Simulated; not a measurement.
# Simulated STM of Rh(110)-(1x3) missing row, part 2 of 3

Wanted: filled- and empty-state images of Rh(110)-(1x3) missing row.

Plane-wave DFT, LDA, built-in PAW (the session's first sound run).

So far, work function, upper face (eV): step 2 (relaxing the slab) 5.10.

## 3. Band densities for the images

This step: plane-wave DFT, LDA, built-in PAW; Tersoff-Hamann images.

In the Tersoff-Hamann model the current follows the density of the states between the Fermi level and the bias, at the tip's place. That density is a faint tail, so the mesh is dense, empty bands are added and converged tightly, and narrow windows give the spectrum.

input.yaml reads:

```yaml
crystal:
  lattice:
    - [11.4, 0.0, 0.0]
    - [0.0, 2.6870057685, 0.0]
    - [0.0, 0.0, 22.374011537]
  atoms:
    - { symbol: Rh, position: [1.7e-09, 0.0, 0.3799050513] }
    - { symbol: Rh, position: [0.3333333317, 0.0, 0.3799050513] }
    - { symbol: Rh, position: [0.6666666667, 0.0, 0.3799050513] }
    - { symbol: Rh, position: [0.1666666667, 0.5, 0.4399525256] }
    - { symbol: Rh, position: [0.5000000017, 0.5, 0.4399525256] }
    - { symbol: Rh, position: [0.8333333317, 0.5, 0.4399525256] }
    - { symbol: Rh, position: [0.0015040341, 0.0, 0.4943484111] }
    - { symbol: Rh, position: [0.3318292992, 0.0, 0.4943484111] }
    - { symbol: Rh, position: [0.6666666667, 0.0, 0.4985857256] }
    - { symbol: Rh, position: [0.1666666667, 0.5, 0.5589929715] }
    - { symbol: Rh, position: [0.497737324, 0.5, 0.554722727] }
    - { symbol: Rh, position: [0.8355960093, 0.5, 0.554722727] }
    - { symbol: Rh, position: [-0.0014090002, 0.0, 0.6076124131] }
    - { symbol: Rh, position: [0.3347423335, 0.0, 0.6076124131] }
kpoints:
  mp_grid: { grid: [6, 22, 1] }
hamiltonian:
  xc: lda
scf:
  occupations: { method: fermi_dirac, width: 0.05 }
  convergence: { dr2_threshold: 1.0e-09 }
  n_extra_bands: 28
efield:
  axis: 3
  dipole_correction: true
  ramp_position: 0.97
  ramp_width: 0.06
output:
  band_densities:
    - { e_range: [-0.3, 0] }
    - { e_range: [-1.0, 0] }
    - { e_range: [-2.0, 0] }
    - { e_range: [0, 0.3] }
    - { e_range: [0, 1.0] }
    - { e_range: [0, 2.0] }
    - { e_range: [-2.0, -1.8] }
    - { e_range: [-1.8, -1.6] }
    - { e_range: [-1.6, -1.4] }
    - { e_range: [-1.4, -1.2] }
    - { e_range: [-1.2, -1.0] }
    - { e_range: [-1.0, -0.8] }
    - { e_range: [-0.8, -0.6] }
    - { e_range: [-0.6, -0.4] }
    - { e_range: [-0.4, -0.2] }
    - { e_range: [-0.2, 0.0] }
    - { e_range: [0.0, 0.2] }
    - { e_range: [0.2, 0.4] }
    - { e_range: [0.4, 0.6] }
    - { e_range: [0.6, 0.8] }
    - { e_range: [0.8, 1.0] }
    - { e_range: [1.0, 1.2] }
    - { e_range: [1.2, 1.4] }
    - { e_range: [1.4, 1.6] }
    - { e_range: [1.6, 1.8] }
    - { e_range: [1.8, 2.0] }
  band_residual_tolerance: 0.0001
  dos: { projected: true, e_range: [-5, 4] }
  write_potential: true
  write_density: true
  volumetric_format: npy
```

Started as:

```console
$ dft run input.yaml --threads 4 --pin off --max-ram 6144MiB --backend cpu --events-out ev --progress --plain --runs-dir out
```

Numbers of over 12 decimals in the logs are rounded to 6 here.

The program printed:

```text
[...]
Crystal: 14 atoms, lattice volume = 685.358 Å³
Basis set: ecut = 420 eV, 13465 PW (Γ)
Bands: 147, of which v1, the nominal top of the filled ones, is band 119 counted from 1 (118 counted from 0)
Symmetry: 4 space group operations
[...]
k-points: 48 of 132
[...]
SCF iter   1: F=—  HF=-87888.867137 eV  |F-HF|=—  |Δ(HF+E_count)|=         —  Δρ=9.92e-3  dr2=1.17e0  ethr=1.77e-3  p=-0.052 e·Å  D=-1.38e-2 V/Å  ΔV_dip=0.31 eV  dr2_dipole=1.94e-1  V_vac-E_F(+/−)=4.92/4.61 eV  ⟨swp⟩=9.0  Hψ=33423  notcnv=0  defer=265
[...]
SCF iter  13: F=-87888.773708 eV  HF=-87888.773708 eV  |F-HF|=1.59e-9  |Δ(HF+E_count)|=   4.64e-9  Δρ=1.05e-7  dr2=1.06e-10  ethr=1.00e-12  p=-0.034 e·Å  D=-8.90e-3 V/Å  ΔV_dip=0.20 eV  dr2_dipole=9.39e-12  V_vac-E_F(+/−)=5.11/4.91 eV  ⟨swp⟩=25.9  Hψ=26177  notcnv=0
SCF 1 converged in 13 iterations: F = -87888.773708 eV  dr2 = 1.06e-10
[...]
NSCF: frozen V_eff on 24 k-points
efield: sawtooth ramp at fractional position 0.9700 (kept from the solve that this one continues, or follows in the run), width 0.0600; the density the first Hamiltonian is built on has a dipole p = -0.034 e·Å; the dipole correction subtracts the counter field D = -8.90e-3 V/Å, which shifts the + side's vacuum level by +0.20 eV against the − side's; the planar-averaged density in the ramp window peaks in size at 5.9e-7 e/Å³
[...]
SCF converged after 13 iterations
Free energy (F): -87888.773708 eV
[...]
Internal energy: -87888.551090 eV  (E = F + TS)
E sigma→0 (E₀):  -87888.662399 eV
Entropy (-TS):   -0.222618 eV (-15.901 meV/atom)
Fermi energy:    2.586283 eV
Dipole field:    D = -0.008906 V/Å  (p = -0.033732 e·Å, saw-weighted, corrected)
Work function:   Φ+ = 5.1128 eV   Φ− = 4.9135 eV
[...]
--- Band table (eV; the first three rows and the last of 48) ---
  k-point 0: bands = [... 115 lower, 2.0803, 2.1606, 2.2734, 2.3315, 2.4610, 2.5673, 2.5958, 2.6815, ... 24 higher]
  k-point 1: bands = [... 115 lower, 2.0748, 2.1026, 2.3582, 2.3674, 2.3784, 2.5199, 2.6624, 2.6834, ... 24 higher]
  k-point 2: bands = [... 115 lower, 2.0665, 2.1452, 2.2723, 2.2987, 2.3299, 2.5084, 2.5557, 2.5896, ... 24 higher]
  k-point 47: bands = [... 115 lower, 2.9722, 3.0465, 3.1570, 3.2026, 3.2525, 3.2922, 3.3583, 3.3730, ... 24 higher]
--- Band densities, each state counted as filled ---
  window                                       electrons  max residual (eV)  cut levels
  e_range: [-0.3, 0]                            8.484848             4.4e-6           0
  e_range: [-1, 0]                             24.166667             4.4e-6           0
  e_range: [-2, 0]                             45.560606             4.4e-6           0
  e_range: [0, 0.3]                             7.772727             2.1e-5           0
  e_range: [0, 1]                              22.015152             4.7e-5           0
  e_range: [0, 2]                              26.409091             4.7e-5           0
  e_range: [-2, -1.8]                           4.015152             2.2e-6           0
  e_range: [-1.8, -1.6]                         3.560606             2.0e-6           0
  e_range: [-1.6, -1.4]                         4.757576             1.9e-6           0
  e_range: [-1.4, -1.2]                         5.121212             1.9e-6           0
  e_range: [-1.2, -1]                           3.939394             1.9e-6           0
  e_range: [-1, -0.8]                           4.333333             1.8e-6           0
  e_range: [-0.8, -0.6]                         4.893939             2.1e-6           0
  e_range: [-0.6, -0.4]                         4.393939             2.2e-6           0
  e_range: [-0.4, -0.2]                         4.712121             2.1e-6           0
  e_range: [-0.2, 0]                            5.833333             4.4e-6           0
  e_range: [0, 0.2]                             4.909091             1.7e-5           0
  e_range: [0.2, 0.4]                           4.818182             2.1e-5           0
  e_range: [0.4, 0.6]                           5.272727             4.7e-5           0
  e_range: [0.6, 0.8]                           5.242424             4.2e-5           0
  e_range: [0.8, 1]                             1.772727             4.0e-5           0
  e_range: [1, 1.2]                             1.030303             3.5e-5           0
  e_range: [1.2, 1.4]                           0.787879             3.2e-5           0
  e_range: [1.4, 1.6]                           0.893939             2.8e-5           0
  e_range: [1.6, 1.8]                           0.560606             2.6e-5           0
  e_range: [1.8, 2]                             1.121212             3.2e-5           0
```

The job ended after 6.6 min (4 threads of Arm Neoverse V1, shared host; peak memory 5.5 GiB).

This step gave:

| Quantity | Value |
| --- | --- |
| energy at zero smearing | -87888.6624 eV |
| work function, upper face | 5.113 eV |
| work function, lower face | 4.913 eV |
| dipole along the normal | -0.03373 e·Å |
| decay constant at -0.3 V | 1.280 Å⁻¹ |
| decay constant at -1 V | 1.286 Å⁻¹ |
| decay constant at -2 V | 1.319 Å⁻¹ |
| decay constant at +0.3 V | 1.275 Å⁻¹ |
| decay constant at +1 V | 1.117 Å⁻¹ |
| decay constant at +2 V | 1.099 Å⁻¹ |
| step between the vacuum levels | 0.1993 eV |

Tip height over the top atom over a1 and a2. Constant current at the density 7.851e-07 e/Å^3, sample bias +0.3 V.

Values in Å, 12 rows by 16 columns, each cell a mean:
```
4.70 4.65 4.58 4.59 4.66 4.70 4.65 4.51 4.26 3.91 3.63 3.70 4.03 4.36 4.57 4.68
4.69 4.65 4.58 4.59 4.66 4.69 4.65 4.50 4.26 3.91 3.63 3.70 4.03 4.36 4.57 4.68
4.69 4.64 4.58 4.58 4.65 4.69 4.65 4.50 4.26 3.91 3.63 3.70 4.02 4.36 4.56 4.67
4.69 4.64 4.57 4.58 4.65 4.69 4.64 4.49 4.25 3.91 3.63 3.70 4.02 4.35 4.56 4.67
4.68 4.64 4.57 4.58 4.65 4.68 4.64 4.49 4.25 3.91 3.64 3.70 4.02 4.35 4.55 4.67
4.68 4.64 4.57 4.58 4.65 4.68 4.64 4.49 4.24 3.91 3.64 3.71 4.01 4.35 4.55 4.66
4.68 4.64 4.57 4.58 4.65 4.68 4.64 4.49 4.25 3.91 3.64 3.70 4.02 4.35 4.55 4.66
4.69 4.64 4.57 4.58 4.65 4.69 4.64 4.49 4.25 3.91 3.64 3.70 4.02 4.35 4.56 4.67
4.69 4.64 4.58 4.58 4.65 4.69 4.65 4.50 4.25 3.91 3.63 3.70 4.02 4.36 4.56 4.67
4.69 4.65 4.58 4.59 4.66 4.69 4.65 4.50 4.26 3.91 3.63 3.70 4.02 4.36 4.56 4.67
4.70 4.65 4.58 4.59 4.66 4.70 4.65 4.51 4.26 3.91 3.63 3.70 4.03 4.36 4.57 4.68
4.70 4.65 4.59 4.59 4.66 4.70 4.65 4.51 4.26 3.91 3.62 3.70 4.03 4.37 4.57 4.68
```
Columns: a1 from 0 to 0.975; rows upwards: a2 from 0 to 0.944.

Tip height over the top atom over a1 and a2. Constant current at the density 7.339e-04 e/Å^3, sample bias +2 V.

Values in Å, 12 rows by 16 columns, each cell a mean:
```
3.28 3.19 3.06 3.07 3.21 3.28 3.22 2.99 2.63 2.17 1.85 1.92 2.31 2.78 3.09 3.25
3.27 3.18 3.05 3.06 3.20 3.27 3.21 2.99 2.63 2.17 1.85 1.93 2.31 2.77 3.08 3.25
3.26 3.17 3.04 3.05 3.19 3.26 3.20 2.97 2.62 2.17 1.86 1.94 2.31 2.76 3.07 3.24
3.25 3.16 3.03 3.04 3.18 3.25 3.19 2.96 2.61 2.17 1.87 1.94 2.30 2.76 3.06 3.23
3.24 3.15 3.02 3.03 3.17 3.24 3.18 2.96 2.60 2.17 1.88 1.95 2.30 2.75 3.05 3.21
3.23 3.14 3.02 3.03 3.16 3.24 3.18 2.95 2.60 2.17 1.88 1.95 2.30 2.74 3.05 3.21
3.24 3.15 3.02 3.03 3.17 3.24 3.18 2.95 2.60 2.17 1.88 1.95 2.30 2.75 3.05 3.21
3.24 3.15 3.03 3.04 3.17 3.25 3.18 2.96 2.61 2.17 1.87 1.94 2.30 2.75 3.05 3.22
3.26 3.17 3.04 3.05 3.19 3.26 3.20 2.97 2.62 2.17 1.86 1.94 2.31 2.76 3.07 3.23
3.27 3.18 3.05 3.06 3.20 3.27 3.21 2.98 2.62 2.17 1.85 1.93 2.31 2.77 3.08 3.24
3.28 3.19 3.06 3.07 3.21 3.28 3.22 2.99 2.63 2.17 1.85 1.92 2.31 2.78 3.09 3.25
3.28 3.19 3.06 3.07 3.21 3.28 3.22 2.99 2.63 2.17 1.84 1.92 2.31 2.78 3.09 3.26
```
Columns: a1 from 0 to 0.975; rows upwards: a2 from 0 to 0.944.

Tip height over the top atom over a1 and a2. Constant current at the density 1.141e-06 e/Å^3, sample bias -0.3 V.

Ten even steps from '_' (3.70 Å) to '@' (4.70 Å):
```
@@@@@@%%%%%%@@@@@@@@@@@@%%##++--..______::==**##%%@@@@
@@@@@@%%%%%%@@@@@@@@@@@@%%##++--..______::==**##%%@@@@
@@@@@@%%%%%%%%@@@@@@@@@@%%##++--..______::==**##%%@@@@
@@@@@@%%%%%%%%@@@@@@@@@@%%##++--..______::==**##%%@@@@
@@@@@@%%%%%%%%@@@@@@@@@@%%##++--..______::==**##%%@@@@
@@@@@@%%%%%%%%@@@@@@@@@@%%**++--..______::==**##%%@@@@
@@@@@@%%%%%%%%@@@@@@@@@@%%**++--..______::==**##%%@@@@
@@@@@@%%%%%%%%@@@@@@@@@@%%**++--..______::==**##%%@@@@
@@@@@@%%%%%%%%@@@@@@@@@@%%**++--..______::==**##%%@@@@
@@@@@@%%%%%%%%@@@@@@@@@@%%**++--..______::==**##%%@@@@
@@@@@@%%%%%%%%@@@@@@@@@@%%**++--..______::==**##%%@@@@
@@@@@@%%%%%%%%@@@@@@@@@@%%**++--..______::==**##%%@@@@
@@@@@@%%%%%%%%@@@@@@@@@@%%##++--..______::==**##%%@@@@
@@@@@@%%%%%%%%@@@@@@@@@@%%##++--..______::==**##%%@@@@
@@@@@@%%%%%%%%@@@@@@@@@@%%##++--..______::==**##%%@@@@
@@@@@@%%%%%%@@@@@@@@@@@@%%##++--..______::==**##%%@@@@
@@@@@@%%%%%%@@@@@@@@@@@@%%##++--..______::==**##%%@@@@
@@@@@@%%%%%%@@@@@@@@@@@@%%##++--..______::==**##%%@@@@
```
Columns: a1 from 0 to 0.975; rows upwards: a2 from 0 to 0.944.

Tip height over the top atom over a1 and a2. Constant current at the density 1.853e-04 e/Å^3, sample bias -1 V.

Values in Å, 12 rows by 16 columns, each cell a mean:
```
3.24 3.16 3.04 3.05 3.17 3.24 3.19 3.01 2.69 2.26 1.91 2.00 2.40 2.82 3.09 3.22
3.24 3.15 3.03 3.04 3.17 3.24 3.19 3.00 2.69 2.26 1.91 2.00 2.40 2.82 3.08 3.22
3.23 3.14 3.02 3.03 3.16 3.23 3.18 2.99 2.68 2.26 1.92 2.01 2.40 2.81 3.07 3.21
3.22 3.13 3.01 3.02 3.15 3.22 3.17 2.98 2.68 2.27 1.93 2.02 2.40 2.80 3.06 3.20
3.21 3.12 3.00 3.01 3.14 3.21 3.17 2.98 2.67 2.27 1.94 2.03 2.40 2.80 3.05 3.19
3.21 3.12 2.99 3.00 3.14 3.21 3.16 2.97 2.67 2.27 1.95 2.03 2.39 2.79 3.05 3.19
3.21 3.12 3.00 3.01 3.14 3.21 3.16 2.97 2.67 2.27 1.94 2.03 2.40 2.80 3.05 3.19
3.21 3.13 3.00 3.01 3.15 3.22 3.17 2.98 2.68 2.27 1.94 2.02 2.40 2.80 3.06 3.20
3.22 3.14 3.02 3.03 3.16 3.23 3.18 2.99 2.68 2.27 1.93 2.01 2.40 2.81 3.07 3.21
3.23 3.15 3.03 3.04 3.17 3.23 3.19 3.00 2.69 2.26 1.92 2.00 2.40 2.82 3.08 3.21
3.24 3.16 3.04 3.05 3.17 3.24 3.19 3.00 2.69 2.26 1.91 2.00 2.40 2.82 3.08 3.22
3.24 3.16 3.04 3.05 3.18 3.24 3.19 3.01 2.70 2.26 1.90 1.99 2.40 2.83 3.09 3.22
```
Columns: a1 from 0 to 0.975; rows upwards: a2 from 0 to 0.944.

Density over a1 and a2. Constant height 4.5 Å over the top atom, sample bias +1 V.

Ten even steps from '_' (0.17 × 1e-5 e/Å³) to '@' (2.30 × 1e-5 e/Å³):
```
@@@@@@%%%%%%%%@@@@@@%%##++--::..__________..::==**%%@@
@@@@@@%%%%%%%%@@@@@@%%##++--::..__________..::==**%%@@
@@@@@@%%%%%%%%@@@@@@%%##++--::..__________..::==**%%@@
@@@@@@%%%%%%%%@@@@@@%%##++--::..__________..::==**%%@@
@@@@@@%%%%%%%%@@@@@@%%##++--::..__________..::==**%%@@
@@@@@@%%%%%%%%@@@@@@%%##++--::..__________..::==**##@@
@@@@@@%%%%%%%%@@@@@@%%##++--::..__________..::==**##@@
@@@@@@%%%%%%%%@@@@@@%%##++--::..__________..::==**##@@
@@@@@@%%%%%%%%@@@@@@%%##++--::..__________..::==**##@@
@@@@@@%%%%%%%%@@@@@@%%##++--::..__________..::==**##@@
@@@@@@%%%%%%%%@@@@@@%%##++--::..__________..::==**##@@
@@@@@@%%%%%%%%@@@@@@%%##++--::..__________..::==**##@@
@@@@@@%%%%%%%%@@@@@@%%##++--::..__________..::==**%%@@
@@@@@@%%%%%%%%@@@@@@%%##++--::..__________..::==**%%@@
@@@@@@%%%%%%%%@@@@@@%%##++--::..__________..::==**%%@@
@@@@@@%%%%%%%%@@@@@@%%##++--::..__________..::==**%%@@
@@@@@@%%%%%%%%@@@@@@%%##++--::..__________..::==**%%@@
@@@@@@%%%%%%%%@@@@@@%%##++--::..__________..::==**%%@@
```
Columns: a1 from 0 to 0.975; rows upwards: a2 from 0 to 0.944.

Local density of states 4 A over the top atom against energy, zero at the Fermi level; values in e/(Å³ eV):

| energy (eV) | mean over the cell | over Rh (atom 13) |
| --- | --- | --- |
| -1.90 | 2.5e-6 | 3.8e-6 |
| -1.70 | 4.6e-6 | 8.3e-6 |
| -1.50 | 7.0e-6 | 1.2e-5 |
| -1.30 | 4.6e-6 | 8.3e-6 |
| -1.10 | 7.3e-6 | 1.1e-5 |
| -0.90 | 8.6e-6 | 1.4e-5 |
| -0.70 | 1.5e-5 | 2.6e-5 |
| -0.50 | 2.0e-5 | 3.5e-5 |
| -0.30 | 1.5e-5 | 2.5e-5 |
| -0.10 | 1.3e-5 | 2.3e-5 |
| 0.10 | 8.3e-6 | 1.3e-5 |
| 0.30 | 1.0e-5 | 2.2e-5 |
| 0.50 | 8.6e-5 | 1.5e-4 |
| 0.70 | 6.1e-5 | 1.1e-4 |
| 0.90 | 4.5e-5 | 7.7e-5 |
| 1.10 | 4.9e-5 | 7.9e-5 |
| 1.30 | 3.9e-5 | 6.6e-5 |
| 1.50 | 4.7e-5 | 7.2e-5 |
| 1.70 | 2.4e-5 | 3.5e-5 |
| 1.90 | 5.0e-5 | 7.6e-5 |

States from -2 to 0 eV. The planar mean of the window's density by height over the top atom:

| height over the top atom (Å) | planar mean of the window's density (e/Å³) |
| --- | --- |
| 1.50 | 0.0130 |
| 1.75 | 0.00696 |
| 2.00 | 0.00367 |
| 2.25 | 0.00193 |
| 2.50 | 0.00101 |
| 2.75 | 5.3e-4 |
| 3.00 | 2.7e-4 |
| 3.25 | 1.4e-4 |
| 3.50 | 7.3e-5 |
| 3.75 | 3.8e-5 |
| 4.00 | 2.0e-5 |
| 4.25 | 1.0e-5 |
| 4.50 | 5.2e-6 |
| 4.75 | 2.7e-6 |
| 5.00 | 1.4e-6 |
| 5.25 | 7.2e-7 |
| 5.50 | 3.8e-7 |
| 5.75 | 1.9e-7 |
| 6.00 | 1.0e-7 |
| 6.25 | 5.3e-8 |
| 6.50 | 2.7e-8 |
| 6.75 | 1.4e-8 |
| 7.00 | 7.4e-9 |

Projected DOS per atom over height of the atomic layer and energy from the Fermi level. Layers: Rh3 Rh3 Rh3 Rh3 Rh2 from below.

Values in states/eV, 22 rows by 5 columns, each cell a mean:
```
0.17 0.18 0.17 0.19 0.17
0.24 0.23 0.22 0.20 0.24
0.28 0.29 0.20 0.26 0.28
0.24 0.23 0.18 0.23 0.22
0.25 0.23 0.22 0.24 0.23
0.27 0.22 0.22 0.23 0.26
0.30 0.24 0.27 0.26 0.32
0.84 0.79 0.94 0.90 1.03
1.86 1.81 1.96 1.52 1.80
2.11 1.81 1.45 2.00 1.85
2.28 1.55 1.09 1.79 1.91
2.15 1.26 1.30 1.74 1.63
2.16 1.30 1.24 1.42 1.84
2.35 0.99 1.18 1.08 2.30
1.77 0.97 1.04 1.25 1.75
2.21 1.35 1.56 1.91 2.08
2.05 2.11 1.84 2.06 1.58
1.40 1.60 1.53 1.46 1.43
1.51 1.72 1.07 1.42 1.71
0.95 1.50 0.96 1.32 1.38
0.80 1.53 1.15 1.33 1.01
0.58 1.55 1.68 1.42 1.08
```
Columns: height of the atomic layer (Å) from 8.5 to 13.6 (not evenly spaced); rows upwards: energy from the Fermi level (eV) from -4.97 to 3.92.

Band density in the ca plane at fractional y = 0.000, with atoms of Rh within 0.2 Å of it.

Values in Å⁻³, 13 rows by 16 columns, each cell a mean:
```
0.00 0.00 0.00 0.00 0.00 0.13 0.19 0.01 0.10 0.03 0.12 0.21 0.02 0.00 0.00 0.00
0.00 0.00 0.00 0.00 0.00 0.01 0.01 0.01 0.01 0.01 0.01 0.02 0.01 0.00 0.00 0.00
0.00 0.00 0.00 0.00 0.00 0.01 0.01 0.01 0.01 0.01 0.01 0.00 0.00 0.00 0.00 0.00
0.00 0.00 0.00 0.00 0.01 0.15 0.20 0.01 0.11 0.04 0.00 0.00 0.00 0.00 0.00 0.00
0.00 0.00 0.00 0.00 0.01 0.25 0.38 0.02 0.21 0.10 0.01 0.00 0.00 0.00 0.00 0.00
0.00 0.00 0.00 0.00 0.01 0.04 0.03 0.00 0.02 0.01 0.00 0.00 0.00 0.00 0.00 0.00
0.00 0.00 0.00 0.00 0.00 0.01 0.00 0.01 0.00 0.01 0.01 0.01 0.00 0.00 0.00 0.00
0.00 0.00 0.00 0.00 0.00 0.06 0.06 0.01 0.04 0.01 0.04 0.09 0.01 0.00 0.00 0.00
0.00 0.00 0.00 0.00 0.00 0.17 0.30 0.01 0.15 0.03 0.18 0.30 0.02 0.00 0.00 0.00
0.00 0.00 0.00 0.00 0.00 0.08 0.09 0.01 0.06 0.02 0.06 0.10 0.01 0.00 0.00 0.00
0.00 0.00 0.00 0.00 0.00 0.01 0.00 0.01 0.00 0.01 0.01 0.01 0.00 0.00 0.00 0.00
0.00 0.00 0.00 0.00 0.00 0.03 0.02 0.00 0.01 0.01 0.01 0.02 0.01 0.00 0.00 0.00
0.00 0.00 0.00 0.00 0.00 0.14 0.24 0.01 0.13 0.03 0.15 0.24 0.02 0.00 0.00 0.00
```
Columns run along c (16.0 Å, from fractional 0.12 to 0.83 of the cell), rows up along a (11.4 Å). Atoms in or near the plane, at fractional coordinates: Rh at (0.38, 0.00), Rh at (0.38, 0.33), Rh at (0.38, 0.67), Rh at (0.49, 0.00), Rh at (0.49, 0.33), Rh at (0.50, 0.67), Rh at (0.61, 0.00), Rh at (0.61, 0.33).

(Part 2 of 3 ends here.)

[Logs are printed without paths, hosts, clocks, repeated set-up lines and the standing remarks that a program may print on its own settings, such as how far it seeks lower states.]

[Hosts, paths, dates, database ids (printed as entryN), source tags and the programs' standing remarks are cut or masked in the printed files.]
